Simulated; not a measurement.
## Ionisation potential and electron affinity of SnSe2/SnSe2 (1T bilayer)

Wanted: ionisation potential and electron affinity of SnSe2/SnSe2 (1T bilayer) from density functionals and G0W0.

Main program and level: unnamed code; density functionals and G0W0, plane waves, PAW, Coulomb interaction cut off across the vacuum.

### 1. The starting structure

The cell holds 6 atoms: 2 Sn and 4 Se. Its edges and angles: a = 3.831 Å, b = 3.831 Å, c = 42.000 Å, α = 90.0°, β = 90.0°, γ = 120.0°. Regions: layer 1 (SnSe2), 3 atoms (1 Sn and 2 Se); layer 2 (SnSe2), 3 atoms (1 Sn and 2 Se). Vacuum lies along c.

The structure was relaxed with PBE-D3(BJ). In the band run's own cell and settings the largest force is 0.09 eV/Å. The runs that relaxed it are not among those shown. The Coulomb interaction is cut off across the vacuum.

### 2. PBE, 6×6×1 mesh

Levels along a band path, at the cheap level, show where the edges lie and whether the meshes to come will hold them.

This step: DFT, PBE, plane waves, PAW; PAW set soft_1.

input.yaml

```yaml
crystal:
  lattice:
    - [3.831197369, 0.0, 0.0]
    - [-1.9155986845, 3.3179142485, 0.0]
    - [0.0, 0.0, 42.0]
  atoms:
    - { symbol: Sn, position: [0.0, 0.0, 0.4259451753] }
    - { symbol: Se, position: [0.3333333333, 0.6666666667, 0.4639035979] }
    - { symbol: Se, position: [0.6666666667, 0.3333333333, 0.3879572169] }
    - { symbol: Sn, position: [0.3333333333, 0.6666666667, 0.5740548247] }
    - { symbol: Se, position: [0.6666666667, 0.3333333333, 0.6120427831] }
    - { symbol: Se, position: [0.0, 0.0, 0.5360964021] }
  periodic: [true, true, false]
kpoints:
  mp_grid: { grid: [6, 6, 1] }
  band_path:
    path:
      - [0, 0, 0]
      - [0.5, 0, 0]
      - [0.3333333333333, 0.3333333333333, 0]
      - [0, 0, 0]
    npoints: 10
hamiltonian:
  xc: pbe
  pseudopotentials: { kind: paw, paw: { folder: soft_1 } }
scf:
  occupations: { method: fermi_dirac, width: 0.02 }
  n_extra_bands: 6
output:
  eigenvalues: true
  forces: true
  stress: true
  write_density: true
  write_potential: true
  elf: true
  volumetric_format: npy
```

Launch:

```sh
dft run input.yaml --threads 4 --pin off --max-ram 17510MiB --backend cpu --events-out ev --progress --plain --runs-dir out
```

Numbers of over 12 decimals in the logs are rounded to 6 here.

Log:

```text
scf.n_extra_bands = 6 over 46 filled bands (N_el = 92.0): the run solves 52 bands
Engine: dft, x86_64-unknown-linux-gnu
Pseudopotentials: kind: paw
Pseudopotential: Sn, paw, valence charge 14, recommended cutoff 420 eV (normal), soft_1/Sn.paw
Pseudopotential: Se, paw, valence charge 16, recommended cutoff 420 eV (normal), soft_1/Se.paw
Functional definition: PBE
  parameter kappa = 0.804
  parameter beta = 0.066725
  exchange = pbe_x(kappa = kappa, mu = beta*pi^2/3)
  correlation = pbe_c(beta = beta)
Crystal: 6 atoms, lattice volume = 533.887 Å³
Basis set: ecut = 420 eV, 10413 PW (Γ), exchange–correlation on 54×54×576 points (8 copies of the dense FFT grid, shifted against one another)
Bands: 52, of which v1, the nominal top of the filled ones, is band 46 counted from 1 (45 counted from 0)
Symmetry: 12 space group operations
Space group: P-3m1 (ITA 164), of the structure as read, at distance tolerance 8.1e-5 Å
k-points: 7 of 36
Non-local potential: Sn, projectors of the file, l = 0: 2, l = 1: 2, l = 2: 2, l = 3: 1
Non-local potential: Se, projectors of the file, l = 0: 2, l = 1: 2, l = 2: 3, l = 3: 1
PAW form: soft (Blöchl's): semilocal exchange-correlation on the pseudo side does not see the compensation charge
PAW one-centre angular grid: Sn, 590 points (default); XC on 64 Gauss nodes
PAW one-centre angular grid: Se, 590 points (default); XC on 64 Gauss nodes
Initial density: superposition of atomic densities (neutral atoms: chi_scale 0, normalization atom)
Initial wavefunctions: pseudopotential atomic-orbital guess
Functional: x = pbe(κ = 0.804, μ = 0.219515), c = pbe(β = 0.066725)
iter 1 solved again at ethr=2.24e-3 eV; its pass at ethr=3.10e-3 eV (dr2=2.06e0 eV) is discarded
SCF iter   1: F=—  HF=-33927.437216 eV  |F-HF|=—  |Δ(HF+E_count)|=         —  Δρ=1.61e-2  dr2=2.07e0  ethr=2.24e-3  ⟨swp⟩=1.6  Hψ=2436  notcnv=0
preconditioner: auto → Resta (q_TF=auto, 2.035 Å⁻¹)  ε∞=1.6  [insulator: Δε(μ)=0.803 eV  Ē_g=14.679 eV  σ=0.020 eV  W_gap=1.00  n_scr=80 (ndim 8)  ℏωp=11.6 eV  f_vac=0.692  D(μ)=0.00/eV (n_scr^D=0)  ε∞_Penn≈1.6  vacuum switching on, ρ_ref=1.6e-2 e/Å³]
SCF iter   2: F=—  HF=-33926.911223 eV  |F-HF|=—  |Δ(HF+E_count)|=   5.26e-1  Δρ=7.09e-3  dr2=2.71e-1  ethr=2.24e-3  ⟨swp⟩=4.1  Hψ=668  notcnv=0
SCF iter   3: F=—  HF=-33926.880332 eV  |F-HF|=—  |Δ(HF+E_count)|=   3.09e-2  Δρ=3.59e-3  dr2=5.75e-2  ethr=2.94e-4  ⟨swp⟩=3.9  Hψ=655  notcnv=0  defer=11
SCF iter   4: F=—  HF=-33926.880150 eV  |F-HF|=—  |Δ(HF+E_count)|=   1.82e-4  Δρ=8.71e-4  dr2=1.35e-2  ethr=6.25e-5  ⟨swp⟩=3.6  Hψ=583  notcnv=0  defer=11
SCF iter   5: F=—  HF=-33926.884199 eV  |F-HF|=—  |Δ(HF+E_count)|=   4.05e-3  Δρ=8.68e-4  dr2=4.72e-2  ethr=1.47e-5  ⟨swp⟩=3.9  Hψ=630  notcnv=0  defer=11  recentre
SCF iter   6: F=—  HF=-33926.879580 eV  |F-HF|=—  |Δ(HF+E_count)|=   4.62e-3  Δρ=3.79e-4  dr2=2.35e-3  ethr=1.47e-5  ⟨swp⟩=3.6  Hψ=487  notcnv=0  defer=11
SCF iter   7: F=—  HF=-33926.879584 eV  |F-HF|=—  |Δ(HF+E_count)|=   3.38e-6  Δρ=9.21e-5  dr2=1.32e-4  ethr=2.56e-6  ⟨swp⟩=2.1  Hψ=452  notcnv=0  defer=11
SCF iter   8: F=—  HF=-33926.879600 eV  |F-HF|=—  |Δ(HF+E_count)|=   1.65e-5  Δρ=3.09e-5  dr2=7.00e-6  ethr=1.43e-7  ⟨swp⟩=3.3  Hψ=629  notcnv=0  defer=11
SCF iter   9: F=—  HF=-33926.879676 eV  |F-HF|=—  |Δ(HF+E_count)|=   7.61e-5  Δρ=2.52e-5  dr2=4.78e-6  ethr=7.61e-9  ⟨swp⟩=3.1  Hψ=736  notcnv=0  defer=11
SCF iter  10: F=—  HF=-33926.879675 eV  |F-HF|=—  |Δ(HF+E_count)|=   1.21e-6  Δρ=1.27e-5  dr2=1.27e-6  ethr=5.20e-9  ⟨swp⟩=2.0  Hψ=499  notcnv=0  defer=11
SCF iter  11: F=-33926.879674 eV  HF=-33926.879675 eV  |F-HF|=5.03e-8  |Δ(HF+E_count)|=   3.84e-7  Δρ=2.92e-6  dr2=5.80e-8  ethr=1.09e-10  ⟨swp⟩=22.4  Hψ=3780  notcnv=0
SCF 1 converged in 11 iterations: F = -33926.879674 eV  dr2 = 5.80e-8
[...]
NSCF: frozen V_eff on 31 k-points
SCF converged after 11 iterations
Free energy (F): -33926.879674 eV
Harris-Foulkes:  -33926.879675 eV  (|F-HF|=5.03e-8)
Internal energy: -33926.879674 eV  (E = F + TS)
E sigma→0 (E₀):  -33926.879674 eV
Entropy (-TS):   -0.000001 eV (-0.000 meV/atom)
Fermi energy:    -5.696368 eV
--- Per-component energies (eV) ---
  E_band       = -2999.628802
  E_kinetic    = 779.064365
  E_local      = -408931.343780  (includes V_loc(G=0)·N_el)
  E_nonlocal   = -1127.309664
  E_hartree    = 204103.094764
  E_xc         = -590.474662
  E_vxc        = -520.082879  (∫ρ·V_xc dr)
  E_paw        = -17263.535502  (= ΣΔE_a)
  E_vpaw       = -1406.206131  (= ΣTr[D̂ρ^β])
  E_aug_tail   = -0.000944  (compensation charges beyond the density's cutoff)
  E_ewald      = 189103.625748
  E_smearing   = -0.000001  (= −TS)
  E_closure    = 0.000000  (closes the sum)
  Σ components = -33926.879674   (vs F -33926.879674, Δ=0.00e0)
--- Forces (eV/Å), atoms counted from 1 ---
  atom   1  Sn    -0.00000000    -0.00000000    -0.05611808
  atom   2  Se     0.00000000     0.00000000    -0.01868590
  atom   3  Se    -0.00000000    -0.00000000    -0.09396135
  atom   4  Sn     0.00000000     0.00000000     0.05611808
  atom   5  Se     0.00000000     0.00000000     0.09396135
  atom   6  Se     0.00000000    -0.00000000     0.01868590
  max |Σ_I F_I| component: 1.04e-17 eV/Å
--- 2D stress c σ (N/m, compression-positive) ---
        2.378259       0.000000       0.000000
       -0.000000       2.378259       0.000000
        0.000000       0.000000       0.000000
  P = ½ c Tr σ = 2.3783 N/m
--- Band table (eV; the first three rows and the last of 7) ---
  k-point 0: bands = [... 42 lower, -6.1145, -6.1145, -6.0352, -6.0352, -4.6527, -3.8416, -2.8680, -2.8419, ... 2 higher]
  k-point 1: bands = [... 42 lower, -7.0792, -6.3671, -6.0829, -5.9459, -3.7804, -3.7099, -2.2356, -1.8659, ... 2 higher]
  k-point 2: bands = [... 42 lower, -7.0457, -6.3735, -6.3202, -6.1271, -4.8707, -4.5304, -1.9718, -1.6464, ... 2 higher]
  k-point 6: bands = [... 42 lower, -7.0156, -6.9162, -6.9162, -6.7159, -4.1377, -4.1377, -1.2243, -0.7821, ... 2 higher]
```

The job ended after 5.7 s (4 threads of AMD EPYC 9R14 (Zen 4), shared host; peak memory 1.3 GiB; 21 s of CPU time).

This step gave:

```yaml
filled_bands: 46
gap: 0.4792 eV
valence_top_at: k = (0.150, 0.000, 0.000)
conduction_bottom_at: M
least_direct_gap: 0.7801 eV
cell_height: 42 Å
thickness_between_outer_atoms: 9.412 Å
ionisation_potential_top_face: 5.940 eV
electron_affinity_top_face: 5.461 eV
```

The gap is indirect, with the least direct gap 0.30 eV higher.

Table of planar mean of the electrostatic potential energy by height above the sheet's middle:

height above the sheet's middle (Å), planar mean of the electrostatic potential energy (eV) and a bar from the least value:
```
     -8.5        0.0 ##############################
     -8.0        0.0 ##############################
     -7.5        0.0 ##############################
     -7.0        0.0 ##############################
     -6.5       -0.2 #############################
     -6.0       -0.9 ############################
     -5.5       -4.0 ###################
     -5.0       -6.5 ############
     -4.5       -7.4 ##########
     -4.0       -9.8 ####
     -3.5      -11.2 
     -3.0      -10.5 ##
     -2.5      -11.0 
     -2.0       -8.8 ######
     -1.5       -6.8 ############
     -1.0       -6.1 ##############
     -0.5       -2.2 ########################
      0.0       -0.9 ############################
      0.5       -2.2 ########################
      1.0       -6.1 ##############
      1.5       -6.8 ############
      2.0       -8.8 ######
      2.5      -11.0 
      3.0      -10.5 ##
      3.5      -11.2 
      4.0       -9.8 ####
      4.5       -7.4 ##########
      5.0       -6.5 ############
      5.5       -4.0 ###################
      6.0       -0.9 ############################
      6.5       -0.2 #############################
      7.0        0.0 ##############################
      7.5        0.0 ##############################
      8.0        0.0 ##############################
      8.5        0.0 ##############################
```

### 3. HSE06, 6×6×1 mesh

HSE06 mixes in a quarter of exact exchange at short range. Exchange couples all pairs of k points, which makes a full band path dear, so levels are read on the mesh and at chosen points.

This step: DFT, HSE06, plane waves, PAW; PAW set soft_1.

input.yaml, as its differences from that of step 2:

```diff
@@ -17,12 +17,12 @@
     path:
-      - [0, 0, 0]
-      - [0.5, 0, 0]
-      - [0.3333333333333, 0.3333333333333, 0]
-      - [0, 0, 0]
-    npoints: 10
+      - [0.0, 0.0, 0.0]
+      - [0.5, 0.0, 0.0]
+      - [0.3333333333, 0.3333333333, 0.0]
+      - [0.15, 0.0, 0.0]
+    npoints: 1
 hamiltonian:
-  xc: pbe
+  xc: hse06
   pseudopotentials: { kind: paw, paw: { folder: soft_1 } }
 scf:
-  occupations: { method: fermi_dirac, width: 0.02 }
+  occupations: { method: fixed }
   n_extra_bands: 6
@@ -30,7 +30 @@
   eigenvalues: true
-  forces: true
-  stress: true
-  write_density: true
-  write_potential: true
-  elf: true
-  volumetric_format: npy
```

Log:

```text
[...]
davidson cushion auto → on  (no smearing: the cushion is to keep the highest requested band from converging to the state above it; pin scf.eigensolver.cushion to override)
Crystal: 6 atoms, lattice volume = 533.887 Å³
Basis set: ecut = 420 eV, 10413 PW (Γ)
Bands: 52, of which v1, the nominal top of the filled ones, is band 46 counted from 1 (45 counted from 0)
[... 1 set-up line left out ...]
[...]
k-points: 7 of 36
[...]
SCF iter   8: F=-33926.885144 eV  HF=-33926.885142 eV  |F-HF|=1.79e-6  |Δ(HF+E_count)|=   5.97e-6  Δρ=3.13e-5  dr2=2.40e-6  ethr=1.12e-7  ⟨swp⟩=4.0  Hψ=947  notcnv=0
SCF 1 stopped early in 8 iterations: F = -33926.885144 eV  dr2 = 2.40e-6
[...]
NSCF: frozen V_eff on 4 k-points
hybrid SCF converged: 2 outer / 9 inner (+8 warm-up), last move |dexx| = 3.71e-6 eV, tail = 2.47e-7 eV
Stability not checked: this state was not tested for a lower state beside it, because the functional holds exact exchange (a hybrid, or Hartree-Fock), whose exchange loop this test does not read (fock_operator; see scf.lower_state_search)
Free energy (F): -33941.125637 eV
Frozen-core exchange: fock
[...]
Internal energy: -33941.125637 eV  (E = F + TS)
E sigma→0 (E₀):  -33941.125637 eV
Fermi energy:    -6.482465 eV
[...]
--- Band table (eV; the first three rows and the last of 7) ---
  k-point 0: bands = [... 42 lower, -6.6661, -6.6661, -6.5768, -6.5768, -4.4622, -3.6296, -2.5990, -2.5831, ... 2 higher]
  k-point 1: bands = [... 42 lower, -7.7380, -6.9723, -6.6311, -6.4825, -3.5635, -3.4899, -1.9415, -1.5426, ... 2 higher]
  k-point 2: bands = [... 42 lower, -7.7219, -6.9859, -6.8909, -6.6835, -4.7444, -4.3790, -1.6620, -1.3218, ... 2 higher]
  k-point 6: bands = [... 42 lower, -7.6672, -7.5548, -7.5548, -7.3539, -3.9392, -3.9392, -0.9034, -0.3988, ... 2 higher]
  the weakly bound empty levels are not read free of the cell's end (exact_exchange)
```

Run time: 2.6 min. Hardware: 4 threads; peak memory 9 GiB; 9.6 min of CPU time.

This step gave:

```
gap                             : 1.092 eV
valence top at                  : k = (0.150, 0.000, 0.000)
conduction bottom at            : M
least direct gap                : 1.427 eV
cell height                     : 42 Å
thickness between outer atoms   : 9.412 Å
ionisation potential (top face) : 6.476 eV
electron affinity (top face)    : 5.384 eV
exact-exchange fraction         : 0.25
```

The gap stands +0.61 eV against PBE.

### 4. G0W0@PBE, 364 bands, 6×6×1 mesh

Now the one-shot GW correction: screening in the RPA, then the self-energy of the levels asked for. This step takes PAW set soft_1 files.

This step: G0W0 on PBE, plane waves, PAW; PAW set soft_1.

input.yaml, as its differences from that of step 3:

```diff
@@ -15,11 +15,4 @@
   mp_grid: { grid: [6, 6, 1] }
-  band_path:
-    path:
-      - [0.0, 0.0, 0.0]
-      - [0.5, 0.0, 0.0]
-      - [0.3333333333, 0.3333333333, 0.0]
-      - [0.15, 0.0, 0.0]
-    npoints: 1
 hamiltonian:
-  xc: hse06
+  xc: pbe
   pseudopotentials: { kind: paw, paw: { folder: soft_1 } }
@@ -27,4 +20,7 @@
   occupations: { method: fixed }
-  n_extra_bands: 6
-output:
-  eigenvalues: true
+gw:
+  n_empty_bands: 318
+  ecut_chi: 41
+  qp_bands: [v2, c2]
+  qp_kpoints: band_edges
+  screening: { model: contour_deformation }
```

Log:

```text
[...]
Crystal: 6 atoms, lattice volume = 533.887 Å³
Basis set: ecut = 420 eV, 10413 PW (Γ)
Bands: 56, of which v1, the nominal top of the filled ones, is band 46 counted from 1 (45 counted from 0)
[... 1 set-up line left out ...]
[...]
k-points: 7 of 36
[...]
1    48     -3.7098   -11.8194    -2.8679   -15.4763  0.7364    -2.8972    -2.9209  root
[...]
6    45     -6.9162   -16.7318     2.2951   -14.2231  0.7027    -7.1320    -7.1297  root
     6    46     -6.7159   -17.0055     2.2922   -14.4981  0.7024    -6.9320    -6.9310  root
     6    47     -4.1376   -11.2908    -2.8309   -14.8566  0.7357    -3.3815    -3.4026  root
     6    48     -4.1376   -11.2908    -2.8309   -14.8566  0.7357    -3.3815    -3.4026  root
[key lines of the parts left out:]
SCF converged after 10 iterations
Free energy (F): -33926.879710 eV
Fermi energy:    -5.945799 eV
```

Run time: 95 s. Hardware: 4 threads; peak memory 3 GiB; 5.9 min of CPU time.

This step gave:

| Item | Value |
| --- | --- |
| bands summed | 364 |
| plane waves in the screening matrix | 259 |
| G0W0 gap on the mesh | 1.162 eV |
| k of the valence top | 0, 0.1667, 0 |
| k of the conduction bottom | 0, -0.5, 0 |
| starting gap on the mesh | 0.4850 eV |
| least direct G0W0 gap on the computed points | 1.502 eV |

The gap on the mesh goes from 0.48 eV to 1.16 eV, a correction of +0.68 eV. Between the two edge states, bare exchange in place of the xc potential would open the gap by 4.96 eV, and correlation takes back 4.28 eV.

### 5. G0W0@PBE, 833 bands, 6×6×1 mesh

Another rung: the empty bands reach about as high as the screening cutoff, so the two stay in balance.

input.yaml, as its differences from that of step 4:

```diff
@@ -20,5 +20,6 @@
   occupations: { method: fixed }
+  convergence: { dr2_threshold: 1.0e-10 }
 gw:
-  n_empty_bands: 318
-  ecut_chi: 41
+  n_empty_bands: 787
+  ecut_chi: 75.0
   qp_bands: [v2, c2]
```

Log:

```text
[...]
Crystal: 6 atoms, lattice volume = 533.887 Å³
Basis set: ecut = 420 eV, 10413 PW (Γ)
Bands: 56, of which v1, the nominal top of the filled ones, is band 46 counted from 1 (45 counted from 0)
[... 1 set-up line left out ...]
[...]
k-points: 7 of 36
[...]
1    48     -3.7099   -11.8194    -3.1823   -15.4763  0.7319    -3.2273    -3.2353  root
[...]
6    45     -6.9162   -16.7318     2.0537   -14.2231  0.6971    -7.3822    -7.3712  root
     6    46     -6.7159   -17.0055     2.0401   -14.4981  0.6969    -7.1924    -7.1832  root
     6    47     -4.1377   -11.2908    -3.1241   -14.8566  0.7309    -3.6895    -3.6960  root
     6    48     -4.1377   -11.2908    -3.1241   -14.8566  0.7309    -3.6895    -3.6960  root
[key lines of the parts left out:]
SCF converged after 13 iterations
Free energy (F): -33926.879710 eV
Fermi energy:    -5.945862 eV
```

Run time: 11 min. Hardware: 4 threads; peak memory 7.6 GiB; 42 min of CPU time.

This step gave:

- bands summed: 833
- plane waves in the screening matrix: 797
- G0W0 gap on the mesh: 1.198 eV
- k of the valence top: 0, 0.1667, 0
- k of the conduction bottom: 0, -0.5, 0
- starting gap on the mesh: 0.4850 eV
- least direct G0W0 gap on the computed points: 1.519 eV

Against the run with 6×6×1 mesh, 318 empty bands, screening to 41 eV, PAW set soft_1 files, the gap moves by +0.04 eV.

### 6. Edges on one scale

Energies in eV below the vacuum level of the top face. Times are wall times on 4 threads of AMD EPYC 9R14 (Zen 4), shared host, good to a factor of about two.

```csv
level,mesh,ionisation potential,electron affinity,difference,time
PBE,6×6×1,5.94,5.46,0.48,5.7 s
HSE06,6×6×1,6.48,5.38,1.09,2.6 min
"G0W0@PBE, 364 bands",6×6×1,6.04,4.88,1.16,95 s
"G0W0@PBE, 833 bands",6×6×1,6.34,5.14,1.20,11 min
```

### 7. Summary of results

| Property | Result |
| --- | --- |
| PBE | IP 5.94 eV, EA 5.46 eV |
| HSE06 | IP 6.48 eV, EA 5.38 eV |
| G0W0@PBE, 833 bands (short of the band limit) | IP 6.34 eV, EA 5.14 eV |
| estimated G0W0 limit | IP 6.56 eV, EA 5.34 eV |
| known limits | not at the basis limit; coarse mesh for a sheet; no spin-orbit coupling |

From 364 to 833 bands the ionisation potential grows by +0.30 eV while the gap changes by +0.04 eV. A line in one over the bands estimates limits of 6.56 eV and 5.34 eV. Against PBE, G0W0 at that limit moves the valence edge by −0.62 eV and the conduction edge by +0.12 eV. Absolute G0W0 levels, the valence edge above all, usually converge more slowly with bands than the gap, and all values hold for this one mesh. The mesh in the plane is coarse for a sheet; gap and any exciton binding can still move on denser ones. The many-body steps are scalar-relativistic: spin-orbit coupling is not in them.

[Paths, hosts, dates, memory and timing lines, banners, echoed tables and standing remarks are left out of the program output.]

[Logs are printed without paths, hosts, clocks, repeated set-up lines and the standing remarks that a program may print on its own settings, such as how far it seeks lower states.]

[Runs of the session that timed out or met a known fault of the program may be left out.]

[Cells called generated may have been cut or substituted from an entry of the Crystallography Open Database or the Materials Project.]

[Hosts, paths, dates, database ids (printed as entryN), source tags and the programs' standing remarks are cut or masked in the printed files.]
